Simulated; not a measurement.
# Simulated STM of Cu(110)-(3x1)-Tl surface alloy, part 2 of 3

Aim: Tersoff-Hamann images and vacuum spectra of Cu(110)-(3x1)-Tl surface alloy.

Plane-wave DFT, PBE, built-in PAW (the session's first sound run).

So far, work function, upper face (eV): step 2 (relaxing the slab) 4.17.

## (3) Band densities for the images

This step: plane-wave DFT, PBE, built-in PAW; Tersoff-Hamann images.

In the Tersoff-Hamann model the current follows the density of the states between the Fermi level and the bias, at the tip's place. That density is a faint tail, so the mesh is dense, empty bands are added and converged tightly, and narrow windows give the spectrum.

File input.yaml:

```yaml
crystal:
  lattice:
    - [3.61, 0.0, 0.0]
    - [0.0, 7.6579664403, 0.0]
    - [0.0, 0.0, 22.6133109602]
  atoms:
    - { symbol: Cu, position: [0.0, 1.7e-09, 0.3758848059] }
    - { symbol: Cu, position: [0.0, 0.3333333317, 0.3758848059] }
    - { symbol: Cu, position: [0.0, 0.6666666667, 0.3758848059] }
    - { symbol: Cu, position: [0.5, 0.1666666667, 0.4323262417] }
    - { symbol: Cu, position: [0.5, 0.5000000017, 0.4323262417] }
    - { symbol: Cu, position: [0.5, 0.8333333317, 0.4323262417] }
    - { symbol: Cu, position: [0.0, -0.0002826808, 0.4886131845] }
    - { symbol: Cu, position: [0.0, 0.3336160142, 0.4886131845] }
    - { symbol: Cu, position: [0.0, 0.6666666667, 0.4906837496] }
    - { symbol: Cu, position: [0.5, 0.1666666667, 0.5473532494] }
    - { symbol: Cu, position: [0.5, 0.4988204836, 0.5468709106] }
    - { symbol: Cu, position: [0.5, 0.8345128498, 0.5468709106] }
    - { symbol: Cu, position: [0.0, 0.0031320523, 0.5994754101] }
    - { symbol: Cu, position: [0.0, 0.330201281, 0.5994754101] }
    - { symbol: Tl, position: [0.0, 0.6666666667, 0.6400067172] }
kpoints:
  mp_grid: { grid: [16, 8, 1] }
hamiltonian:
  xc: pbe
scf:
  occupations: { method: fermi_dirac, width: 0.05 }
  convergence: { dr2_threshold: 1.0e-09 }
  n_extra_bands: 30
efield:
  axis: 3
  dipole_correction: true
  ramp_position: 0.97
  ramp_width: 0.06
output:
  band_densities:
    - { e_range: [-0.05, 0] }
    - { e_range: [-0.4, 0] }
    - { e_range: [-1.2, 0] }
    - { e_range: [0, 0.05] }
    - { e_range: [0, 0.4] }
    - { e_range: [0, 1.2] }
    - { e_range: [-2.0, -1.8] }
    - { e_range: [-1.8, -1.6] }
    - { e_range: [-1.6, -1.4] }
    - { e_range: [-1.4, -1.2] }
    - { e_range: [-1.2, -1.0] }
    - { e_range: [-1.0, -0.8] }
    - { e_range: [-0.8, -0.6] }
    - { e_range: [-0.6, -0.4] }
    - { e_range: [-0.4, -0.2] }
    - { e_range: [-0.2, 0.0] }
    - { e_range: [0.0, 0.2] }
    - { e_range: [0.2, 0.4] }
    - { e_range: [0.4, 0.6] }
    - { e_range: [0.6, 0.8] }
    - { e_range: [0.8, 1.0] }
    - { e_range: [1.0, 1.2] }
    - { e_range: [1.2, 1.4] }
    - { e_range: [1.4, 1.6] }
    - { e_range: [1.6, 1.8] }
    - { e_range: [1.8, 2.0] }
  band_residual_tolerance: 0.0001
  dos: { projected: true, e_range: [-5, 4] }
  write_potential: true
  write_density: true
  volumetric_format: npy
```

Launch:

```
$ dft run input.yaml --threads 4 --pin off --max-ram 6144MiB --backend cpu --events-out ev --progress --plain --runs-dir out
```

Numbers of over 12 decimals in the logs are rounded to 6 here.

Log:

```text
[...]
Crystal: 15 atoms, lattice volume = 625.151 Å³
Basis set: ecut = 420 eV, 12171 PW (Γ)
Bands: 170, of which v1, the nominal top of the filled ones, is band 140 counted from 1 (139 counted from 0)
Symmetry: 4 space group operations
[...]
k-points: 45 of 128
[...]
SCF iter   1: F=—  HF=-104191.659674 eV  |F-HF|=—  |Δ(HF+E_count)|=         —  Δρ=2.54e-3  dr2=3.25e-1  ethr=1.77e-3  p=0.034 e·Å  D=9.95e-3 V/Å  ΔV_dip=-0.23 eV  dr2_dipole=4.32e-2  V_vac-E_F(+/−)=4.00/4.22 eV  ⟨swp⟩=7.5  Hψ=31989  notcnv=0  defer=571
[...]
SCF iter  14: F=-104191.656891 eV  HF=-104191.656891 eV  |F-HF|=4.02e-9  |Δ(HF+E_count)|=   4.71e-9  Δρ=2.83e-7  dr2=4.33e-10  ethr=1.00e-12  p=0.041 e·Å  D=1.20e-2 V/Å  ΔV_dip=-0.27 eV  dr2_dipole=1.74e-11  V_vac-E_F(+/−)=4.15/4.42 eV  ⟨swp⟩=5.4  Hψ=19215  notcnv=0
SCF 1 converged in 14 iterations: F = -104191.656891 eV  dr2 = 4.33e-10
[...]
WARN: The output density's exchange-correlation potential varies sharply where the density is thin. Do not read a vacuum level from v_tot or v_xc, or from such a field of the output density. On a cell that repeats whose density bears no net charge and no dipole along the vacuum's axis use v_es (v_loc + v_h of the components); under efield.dipole_correction with no amplitude use v_es + v_field, which holds any externa [...]
SCF converged after 14 iterations
Free energy (F): -104191.656891 eV
[...]
Internal energy: -104191.606073 eV  (E = F + TS)
E sigma→0 (E₀):  -104191.631482 eV
Entropy (-TS):   -0.050818 eV (-3.388 meV/atom)
Fermi energy:    1.966576 eV
Dipole field:    D = 0.011970 V/Å  (p = 0.041352 e·Å, saw-weighted, corrected)
Work function:   Φ+ = 4.1506 eV   Φ− = 4.4213 eV
[...]
--- Band table (eV; the first three rows and the last of 45) ---
  k-point 0: bands = [... 136 lower, 0.5461, 0.6062, 1.2731, 1.6465, 2.0859, 3.4384, 4.0672, 4.5864, ... 26 higher]
  k-point 1: bands = [... 136 lower, 0.5829, 0.6744, 1.1747, 1.6745, 2.2918, 3.3323, 4.0081, 4.6132, ... 26 higher]
  k-point 2: bands = [... 136 lower, 0.8222, 1.0173, 1.1094, 1.7648, 2.6933, 3.1232, 3.5601, 4.0475, ... 26 higher]
  k-point 44: bands = [... 136 lower, 1.2484, 1.4388, 1.5691, 1.8338, 2.0886, 2.3630, 2.6118, 3.0262, ... 26 higher]
--- Band densities, each state counted as filled ---
  window                                       electrons  max residual (eV)  cut levels
  e_range: [-0.05, 0]                           0.625000             2.9e-6           0
  e_range: [-0.4, 0]                            2.421875             2.9e-6           0
  e_range: [-1.2, 0]                            7.203125             2.9e-6           0
  e_range: [0, 0.05]                            0.203125             3.1e-6           0
  e_range: [0, 0.4]                             1.859375             4.7e-5           0
  e_range: [0, 1.2]                             5.812500             4.9e-5           0
  e_range: [-2, -1.8]                          11.656250             1.7e-6           0
  e_range: [-1.8, -1.6]                        14.328125             1.9e-6           0
  e_range: [-1.6, -1.4]                        13.078125             1.8e-6           0
  e_range: [-1.4, -1.2]                         1.984375             1.6e-6           0
  e_range: [-1.2, -1]                           1.312500             1.5e-6           0
  e_range: [-1, -0.8]                           1.109375             1.5e-6           0
  e_range: [-0.8, -0.6]                         1.375000             1.9e-6           0
  e_range: [-0.6, -0.4]                         0.984375             1.9e-6           0
  e_range: [-0.4, -0.2]                         1.140625             2.1e-6           0
  e_range: [-0.2, 0]                            1.281250             2.9e-6           0
  e_range: [0, 0.2]                             1.015625             4.7e-5           0
  e_range: [0.2, 0.4]                           0.843750             4.7e-5           0
  e_range: [0.4, 0.6]                           0.890625             4.9e-5           0
  e_range: [0.6, 0.8]                           1.265625             4.8e-5           0
  e_range: [0.8, 1]                             0.906250             4.6e-5           0
  e_range: [1, 1.2]                             0.890625             3.9e-5           0
  e_range: [1.2, 1.4]                           0.812500             3.5e-5           0
  e_range: [1.4, 1.6]                           1.312500             4.9e-5           0
  e_range: [1.6, 1.8]                           1.109375             4.3e-5           0
  e_range: [1.8, 2]                             1.000000             3.5e-5           0
```

The job ended after 8.9 min (4 threads of Arm Neoverse N1, shared host; peak memory 5.7 GiB; 35 min of CPU time).

Numbers from this step:

```
energy at zero smearing        : -104191.6315 eV
work function, upper face      : 4.151 eV
work function, lower face      : 4.421 eV
dipole along the normal        : 0.04135 e·Å
decay constant at -0.05 V      : 1.096 Å⁻¹
decay constant at -0.4 V       : 1.095 Å⁻¹
decay constant at -1.2 V       : 1.141 Å⁻¹
decay constant at +0.05 V      : 1.073 Å⁻¹
decay constant at +0.4 V       : 1.054 Å⁻¹
decay constant at +1.2 V       : 1.043 Å⁻¹
step between the vacuum levels : -0.2707 eV
```

Tip height over the top atom over a1 and a2. Constant current at the density 3.470e-05 e/Å^3, sample bias +0.4 V.

Values in Å, 12 rows by 16 columns, each cell a mean:
```
3.38 3.38 3.36 3.34 3.31 3.28 3.25 3.23 3.23 3.24 3.26 3.29 3.32 3.34 3.37 3.38
3.64 3.63 3.62 3.60 3.57 3.54 3.52 3.50 3.49 3.50 3.52 3.55 3.58 3.60 3.62 3.63
3.81 3.81 3.79 3.77 3.75 3.72 3.70 3.68 3.68 3.69 3.71 3.73 3.76 3.78 3.80 3.81
3.89 3.89 3.87 3.85 3.83 3.80 3.78 3.77 3.76 3.77 3.79 3.81 3.84 3.86 3.88 3.89
3.87 3.86 3.85 3.83 3.81 3.78 3.76 3.74 3.74 3.75 3.76 3.79 3.82 3.84 3.86 3.87
3.75 3.74 3.73 3.70 3.68 3.65 3.63 3.61 3.61 3.62 3.64 3.66 3.69 3.71 3.73 3.74
3.53 3.52 3.51 3.49 3.46 3.43 3.40 3.38 3.38 3.39 3.41 3.44 3.47 3.49 3.52 3.53
3.25 3.25 3.23 3.20 3.18 3.14 3.12 3.10 3.09 3.10 3.13 3.16 3.19 3.21 3.24 3.25
2.98 2.98 2.96 2.94 2.91 2.87 2.85 2.83 2.82 2.83 2.86 2.89 2.92 2.94 2.97 2.98
2.85 2.85 2.83 2.81 2.78 2.75 2.72 2.71 2.70 2.71 2.73 2.76 2.79 2.82 2.84 2.85
2.89 2.89 2.87 2.85 2.82 2.79 2.76 2.74 2.74 2.75 2.77 2.80 2.83 2.86 2.88 2.89
3.09 3.08 3.06 3.04 3.01 2.98 2.95 2.93 2.93 2.94 2.96 2.99 3.02 3.05 3.07 3.08
```
Columns: a1 from 0 to 0.96; rows upwards: a2 from 0 to 0.963.

Tip height over the top atom over a1 and a2. Constant current at the density 1.040e-04 e/Å^3, sample bias +1.2 V.

Ten even steps from '0' (2.95 Å) to '9' (3.84 Å):
```
5554444433333333334444455
6665555544444444445555566
7776666655555555556666677
7777777666665566666777777
8888887777666666777788888
9999888877777777778888999
9999998888777777888899999
9999999888887788888999999
9999999888888888888999999
9999999888887788888999999
9999998888777777888899999
9999888877777777778888999
8888887777666666777788888
7777777666665566666777777
7776666655555555556666677
6665555544444444445555566
5554444433333333334444455
4444333322222222223333444
3333222221111111122222333
2222221111000000111122222
2221111100000000001111122
1111111000000000000111111
1111111000000000000111111
2221111100000000001111122
2222221111000000111122222
3333222221111111122222333
4444333322222222223333444
```
Columns: a1 from 0 to 0.96; rows upwards: a2 from 0 to 0.963.

Tip height over the top atom over a1 and a2. Constant current at the density 7.960e-06 e/Å^3, sample bias -0.05 V.

Ten even steps from '0' (2.60 Å) to '9' (3.92 Å):
```
5555544444333333444445555
6666655555544445555556666
7777766666555555666667777
8887777776666666677777788
8888888877777777778888888
9999988888877778888889999
9999999888888888888999999
9999999998888888899999999
9999999998888888899999999
9999999998888888899999999
9999999888888888888999999
9999988888877778888889999
8888888877777777778888888
8887777776666666677777788
7777766666555555666667777
6666655555544445555556666
5555544444333333444445555
4444333333222222333333444
3333222222111111222222333
2222111111100001111111222
1111111000000000000111111
1110000000000000000000011
1110000000000000000000011
1111111000000000000111111
2222111111100001111111222
3333222222111111222222333
4444333333222222333333444
```
Columns: a1 from 0 to 0.96; rows upwards: a2 from 0 to 0.963.

Tip height over the top atom over a1 and a2. Constant current at the density 5.172e-05 e/Å^3, sample bias -1.2 V.

Values in Å, 12 rows by 16 columns, each cell a mean:
```
3.37 3.36 3.35 3.33 3.30 3.28 3.26 3.24 3.24 3.24 3.26 3.29 3.31 3.33 3.35 3.36
3.62 3.61 3.60 3.58 3.55 3.53 3.50 3.49 3.48 3.49 3.51 3.54 3.56 3.59 3.60 3.61
3.80 3.79 3.78 3.76 3.73 3.71 3.68 3.67 3.66 3.67 3.69 3.72 3.74 3.76 3.78 3.79
3.88 3.87 3.86 3.84 3.82 3.79 3.77 3.75 3.75 3.76 3.77 3.80 3.82 3.85 3.87 3.88
3.86 3.85 3.84 3.82 3.79 3.76 3.74 3.73 3.72 3.73 3.75 3.77 3.80 3.82 3.84 3.85
3.73 3.72 3.71 3.69 3.66 3.64 3.61 3.60 3.59 3.60 3.62 3.65 3.67 3.70 3.71 3.72
3.51 3.50 3.49 3.47 3.45 3.42 3.40 3.38 3.38 3.39 3.40 3.43 3.45 3.48 3.50 3.51
3.25 3.24 3.23 3.21 3.19 3.16 3.14 3.13 3.12 3.13 3.15 3.17 3.19 3.22 3.23 3.24
3.03 3.02 3.01 2.99 2.97 2.95 2.93 2.92 2.92 2.92 2.94 2.96 2.98 3.00 3.01 3.02
2.93 2.93 2.92 2.90 2.88 2.86 2.85 2.83 2.83 2.84 2.85 2.87 2.89 2.91 2.92 2.93
2.96 2.96 2.94 2.93 2.91 2.89 2.87 2.86 2.86 2.86 2.88 2.90 2.92 2.93 2.95 2.96
3.11 3.10 3.09 3.07 3.05 3.03 3.01 3.00 2.99 3.00 3.02 3.04 3.06 3.08 3.10 3.10
```
Columns: a1 from 0 to 0.96; rows upwards: a2 from 0 to 0.963.

Density over a1 and a2. Constant height 3.5 Å over the top atom, sample bias -0.05 V.

Values in units of 1e-5 e/Å³, 12 rows by 16 columns, each cell a mean:
```
0.6 0.6 0.6 0.6 0.5 0.5 0.5 0.5 0.5 0.5 0.5 0.5 0.6 0.6 0.6 0.6
1.1 1.1 1.1 1.0 0.9 0.9 0.8 0.8 0.7 0.8 0.8 0.9 1.0 1.0 1.1 1.1
1.8 1.7 1.6 1.5 1.4 1.3 1.2 1.1 1.1 1.1 1.2 1.3 1.4 1.6 1.7 1.7
2.2 2.1 2.0 1.8 1.7 1.5 1.4 1.3 1.3 1.3 1.4 1.6 1.7 1.9 2.0 2.1
2.0 2.0 1.9 1.7 1.6 1.4 1.3 1.2 1.2 1.3 1.3 1.5 1.6 1.8 1.9 2.0
1.5 1.5 1.4 1.3 1.2 1.1 1.0 0.9 0.9 1.0 1.0 1.1 1.2 1.3 1.4 1.5
0.9 0.9 0.8 0.8 0.7 0.7 0.6 0.6 0.6 0.6 0.7 0.7 0.8 0.8 0.9 0.9
0.5 0.5 0.5 0.4 0.4 0.4 0.4 0.4 0.4 0.4 0.4 0.4 0.4 0.5 0.5 0.5
0.3 0.3 0.3 0.3 0.2 0.2 0.2 0.2 0.2 0.2 0.2 0.2 0.2 0.3 0.3 0.3
0.2 0.2 0.2 0.2 0.2 0.2 0.2 0.2 0.2 0.2 0.2 0.2 0.2 0.2 0.2 0.2
0.2 0.2 0.2 0.2 0.2 0.2 0.2 0.2 0.2 0.2 0.2 0.2 0.2 0.2 0.2 0.2
0.3 0.3 0.3 0.3 0.3 0.3 0.3 0.3 0.3 0.3 0.3 0.3 0.3 0.3 0.3 0.3
```
Columns: a1 from 0 to 0.96; rows upwards: a2 from 0 to 0.963.

Local density of states 4 A over the top atom against energy, zero at the Fermi level; values in e/(Å³ eV):

```
energy (eV)  mean over the cell  over Tl (atom 15)  over Cu (atom 13)
      -1.90              4.3e-6             8.8e-6             3.5e-6
      -1.70              7.0e-6             1.9e-5             3.5e-6
      -1.50              9.3e-6             2.5e-5             4.3e-6
      -1.30              2.8e-6             6.5e-6             1.8e-6
      -1.10              4.1e-6             6.5e-6             4.1e-6
      -0.90              4.6e-6             7.1e-6             4.2e-6
      -0.70              8.2e-6             2.1e-5             3.0e-6
      -0.50              9.2e-6             2.6e-5             3.8e-6
      -0.30              2.4e-5             5.8e-5             1.1e-5
      -0.10              3.3e-5             7.7e-5             1.7e-5
      -0.03              5.3e-5             1.3e-4             2.9e-5
       0.03              3.4e-5             9.4e-5             1.2e-5
       0.10              3.8e-5             8.7e-5             2.1e-5
       0.30              2.3e-5             5.2e-5             1.3e-5
       0.50              3.3e-5             7.6e-5             2.3e-5
       0.70              3.3e-5             5.8e-5             2.6e-5
       0.90              2.5e-5             3.7e-5             2.3e-5
       1.10              3.2e-5             5.5e-5             2.9e-5
       1.30              3.9e-5             6.5e-5             3.2e-5
       1.50              8.7e-5             2.1e-4             4.0e-5
       1.70              7.1e-5             1.7e-4             3.6e-5
       1.90              3.9e-5             8.4e-5             2.3e-5
```

States from -1.2 to 0 eV. Table of planar mean of the window's density by height over the top atom:

```
height over the top atom (Å)  planar mean of the window's density (e/Å³)
                        1.50                                     0.00393
                        1.75                                     0.00240
                        2.00                                     0.00143
                        2.25                                      8.4e-4
                        2.50                                      4.8e-4
                        2.75                                      2.8e-4
                        3.00                                      1.6e-4
                        3.25                                      9.1e-5
                        3.50                                      5.2e-5
                        3.75                                      2.9e-5
                        4.00                                      1.7e-5
                        4.25                                      9.3e-6
                        4.50                                      5.3e-6
                        4.75                                      3.0e-6
                        5.00                                      1.7e-6
                        5.25                                      9.4e-7
                        5.50                                      5.3e-7
                        5.75                                      3.0e-7
                        6.00                                      1.7e-7
                        6.25                                      9.5e-8
                        6.50                                      5.3e-8
                        6.75                                      2.9e-8
```

Projected DOS per atom over height of the atomic layer and energy from the Fermi level. Layers: Cu3 Cu3 Cu3 Cu3 Cu2 Tl from below.

Values in states/eV, 22 rows by 6 columns, each cell a mean:
```
0.06 0.06 0.09 0.10 0.13 0.88
0.06 0.05 0.06 0.05 0.06 0.38
0.10 0.08 0.08 0.09 0.10 0.51
0.16 0.16 0.12 0.15 0.13 0.71
0.21 0.16 0.14 0.15 0.15 0.79
0.21 0.19 0.16 0.17 0.16 0.63
0.25 0.19 0.16 0.17 0.20 0.71
0.22 0.18 0.19 0.17 0.19 0.70
0.23 0.19 0.20 0.17 0.18 0.77
0.31 0.26 0.25 0.24 0.23 0.87
0.36 0.28 0.30 0.26 0.32 0.83
0.41 0.29 0.35 0.26 0.39 0.55
0.65 0.42 0.40 0.33 0.41 0.37
7.16 3.96 3.49 3.11 4.09 0.46
5.17 3.34 3.58 3.96 5.36 0.41
3.78 2.84 3.22 3.32 4.62 0.64
3.24 3.65 3.64 4.00 3.48 0.43
2.52 3.54 2.71 3.28 3.33 0.26
1.03 2.64 1.95 2.53 1.58 0.21
0.77 2.20 2.55 2.14 1.03 0.20
0.58 1.27 1.92 1.17 0.53 0.17
0.29 0.61 0.77 0.58 0.30 0.27
```
Columns: height of the atomic layer (Å) from 8.5 to 14.5 (not evenly spaced); rows upwards: energy from the Fermi level (eV) from -4.97 to 3.92.

Band density in the cb plane at fractional x = 0.000, with atoms of Cu and Tl within 0.2 Å of it.

Ten steps, logarithmic in the rise over the least value, from '0' (0.000 Å⁻³) to '9' (0.060 Å⁻³), each cell a mean:
```
00123468621237863223675332100000000000000000
00123334222223332222234332210000000000000000
00122333222222222222333333211000000000000000
00122333222222222222333444321100000000000000
00123333222222222222222334432100000000000000
00123346411235652122212333442100000000000000
00123479621247983112103333443100000000000000
00123468521236862122102433442100000000000000
00123333212223322222222234432100000000000000
00122333222222222222333344332100000000000000
00122333222222222222333443321000000000000000
00123333222222222222233333211000000000000000
00123356421235642222454332110000000000000000
00123479731248973223796332100000000000000000
00123468521246863224785321100000000000000000
00112333212233322323332221000000000000000000
00112222222223233333322211000000000000000000
00012222222223333333332211000000000000000000
00112322222232223333322221000000000000000000
00123356412235642223563321000000000000000000
00123489721248973224896321100000000000000000
```
Columns run along c (16.0 Å, from fractional 0.27 to 0.97 of the cell), rows up along b (7.7 Å). Atoms in or near the plane, at fractional coordinates: Cu at (0.38, 0.00), Cu at (0.38, 0.33), Cu at (0.38, 0.67), Cu at (0.49, 0.00), Cu at (0.49, 0.33), Cu at (0.49, 0.67), Cu at (0.60, 0.00), Cu at (0.60, 0.33), Tl at (0.64, 0.67).

Band density in the cb plane at fractional x = 0.000, with atoms of Cu and Tl within 0.2 Å of it.

Ten steps, logarithmic in the rise over the least value, from '0' (0.00 Å⁻³) to '9' (0.26 Å⁻³), each cell a mean:
```
00123468631237863223686332100000000000000000
00123344321223432222344322110000000000000000
00122333221222222222333332211000000000000000
00122333221222222222233333321000000000000000
00123333221222322222222234432100000000000000
00123356411235652222212333432100000000000000
00123479621247983222103323442100000000000000
00123467521236873222112333432100000000000000
00123334211223432222221233432100000000000000
00122333221222222222223334321100000000000000
00122333221222222222333333221000000000000000
00123333221222322222333332210000000000000000
00123356421235653222565322100000000000000000
00123489731248973224896432100000000000000000
00123478521247863224785321100000000000000000
00123334322223432223443321000000000000000000
00112332222222222222222211000000000000000000
00112232222222222222222211000000000000000000
00112333222222222222332221000000000000000000
00123456411235642223664321000000000000000000
00123589731248973224896421100000000000000000
```
Columns run along c (16.0 Å, from fractional 0.27 to 0.97 of the cell), rows up along b (7.7 Å). Atoms in or near the plane, at fractional coordinates: Cu at (0.38, 0.00), Cu at (0.38, 0.33), Cu at (0.38, 0.67), Cu at (0.49, 0.00), Cu at (0.49, 0.33), Cu at (0.49, 0.67), Cu at (0.60, 0.00), Cu at (0.60, 0.33), Tl at (0.64, 0.67).

(Continued in part 3 of 3.)

[Logs are printed without paths, hosts, clocks, repeated set-up lines and the standing remarks that a program may print on its own settings, such as how far it seeks lower states.]

[Hosts, paths, dates, database ids (printed as entryN), source tags and the programs' standing remarks are cut or masked in the printed files.]
